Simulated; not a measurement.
# Calculated records

### Relaxing generalised stacking fault on (110) of a KCl-RbCl solid solution (80 atoms)

The cell holds 80 atoms: 13 Rb, 40 Cl and 27 K. Cell: a = 7.339 Å, b = 10.379 Å, c = 26.265 Å, α = 90.0°, β = 82.6°, γ = 90.0°. It derives from KCl and RbCl. CsCl-type KCl (a = 3.6697 A), cell with z along [110], 2 x 2 x 5 periods; the third cell vector is tilted by 0.917 of [001] and lengthened by 0.1 A, so the cell holds one fault; displaced by a Gaussian of 0.01 A; 13 of 40 K sites given to Rb at random (lattice constant by Vegard's rule between KCl and RbCl); then relaxed. The structure's axis is c.

| Item | Value |
| --- | --- |
| method | Kohn-Sham DFT, PBEsol, PAW (set soft_2), plane waves |
| program | unnamed code |
| settings of one run | cutoff 420 eV, 2×1×1 k-mesh, Gaussian occupations, smearing width 0.025 eV |
| cost | 3 runs, 2.1 min in all on 8 threads of Arm Neoverse V2, shared host (the runs of this entry) |
| notes | The host structure and its lattice constant were typed by rule, without a check against the phase diagram. |
| energy change in the relaxation | -4.279 meV/atom |
| r.m.s. displacement | 0.088 Å |
| largest displacement | 0.179 Å |
| free energy per atom | -1566.7033 eV/atom |
| density | 3 g/cm³ |
| pressure | 2.529 GPa |
| r.m.s. force component | 0.00371 eV/Å |
| spacing of highest filled and lowest empty level | 5.375 eV |
| wall time of the 3 DFT runs | 2.1 min |

Relaxation lowers the energy by 4.28 meV/atom and moves atoms by 0.088 Å r.m.s.; the r.m.s. force component goes from 0.089 to 0.0037 eV/Å, the pressure goes from 2.6 to 2.5 GPa. By the final cutoffs no bond was broken or made. Layers on the two sides of the fault moved in opposite directions along the plane, so much of the imposed slip has spread into a shear of the crystal. First to last step the energy falls by 0.342 eV; the largest move, 0.18 Å, is that of Cl4.

[Hosts, paths, dates, database ids (printed as entryN), source tags and the programs' standing remarks are cut or masked in the printed files.]
